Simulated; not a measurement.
Computed results, one entry a study.

## The 1T-GeClBr bilayer (AA) between two gates

The cell holds 6 atoms: 2 Br, 2 Ge and 2 Cl. Cell: a = 3.957 Å, b = 3.957 Å, c = 47.787 Å, α = 90.0°, β = 90.0°, γ = 120.0°. Regions: layer 1: 1T-GeClBr, 3 atoms (1 Br, 1 Ge and 1 Cl); layer 2: 1T-GeClBr, 3 atoms (1 Br, 1 Ge and 1 Cl). Vacuum lies along c.

```xyz
6
Lattice="3.9569 0.0000 0.0000 -1.9785 3.4268 0.0000 0.0000 0.0000 47.7870" Properties=species:S:1:pos:R:3
Br    1.9785    1.1423   19.2500
Ge    0.0000    0.0000   20.9046
Cl    0.0000    2.2845   22.3479
Br    1.9785    1.1423   25.4387
Ge    0.0000    0.0000   27.0916
Cl    0.0000    2.2845   28.5370
```

* method: plane-wave DFT, r2SCAN-D4, built-in PAW (and 1 further level or step)
* program: unnamed code
* settings of one run: cutoff 500 eV, 30×30×1 k-mesh, Fermi-Dirac occupations, smearing width 0.05 eV, 2 layers, stack 1T-GeClBr bilayer (AA), gates two, opposite, displacement field 0, PAW set soft 2, distance from the layer to a gate 4.5 Å
* cost: 8 runs, 29 min in all on 4 threads of Arm Neoverse V1, shared host (the runs of this entry)
* notes: The program’s warnings: xc potential rough in thin density. Spin-orbit coupling is left out.
* gap with uncharged gates: 2.60 eV
* electrostatic distance between the gates: 9.33 Å
* geometric distance between the gates: 18.3 Å
* gap at 5.43 V/nm: 1.70 eV

The gap goes from 2.60 to 1.70 eV at 5.4 V/nm. The layers screen the field: the voltage is that of a vacuum gap 9.0 Å narrower than the real distance.

[Logs are printed without paths, hosts, clocks, repeated set-up lines and the standing remarks that a program may print on its own settings, such as how far it seeks lower states.]

[Hosts, paths, dates, database ids (printed as entryN), source tags and the programs' standing remarks are cut or masked in the printed files.]

[Maps of the electrostatic potential energy from the program leave out the sawtooth potential of an applied field or a dipole correction, so their vacuum need not be flat; planar profiles and work functions include it.]
